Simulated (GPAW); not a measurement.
A Na chain with an Ag atom on top of one atom: transmission at several levels. The cell holds 14 atoms: 13 Na and 1 Ag. Its edges and angles: a = 9.000 Å, b = 9.000 Å, c = 42.900 Å, α = 90.0°, β = 90.0°, γ = 90.0°. Regions: left lead, 6 atoms (6 Na); channel, 2 atoms (1 Na and 1 Ag); right lead, 6 atoms (6 Na). Vacuum lies along a and b. The structure is stacked along c, and the current runs across the ab planes. The calculation used GPAW LCAO, PAW setups; Landauer transmission from Green's functions with principal layers (ASE), zero bias (and 1 further level or step) in GPAW 26.7.0, with DZP basis, PBE, grid spacing 0.2 Å, smearing width 0.1 eV, energies (-2, 2, 0.05) eV, broadening 0.0001 eV, 1×1×2 SCF mesh, 9 k-points along the leads, period 13.2 Å, temperature 300 K, bias (0.1, 0.2, 0.5, 1, 1.5, 2) V in one of its runs. The conductance is 0.248 G₀. The transmission at the Fermi level, mean of the spins is 0.254. It took 6 runs, 6.6 min in all on 1 thread of Arm Neoverse V1, shared host (the runs of this entry). In the dzp basis the junction conducts 0.248 G₀ at 300 K, with T = 0.254 a spin at the Fermi level; no smaller basis tried comes within 10 % of that conductance. At the Fermi level one eigenchannel carries the current (0.25). The geometry was built from estimated bond lengths and not relaxed, so the numbers describe this model structure. The currents use the zero-bias T(E) throughout, which holds only while the bias is small against the distance to the nearest feature.

[Hosts, paths, dates, database ids (printed as entryN), source tags and the programs' standing remarks are cut or masked in the printed files.]
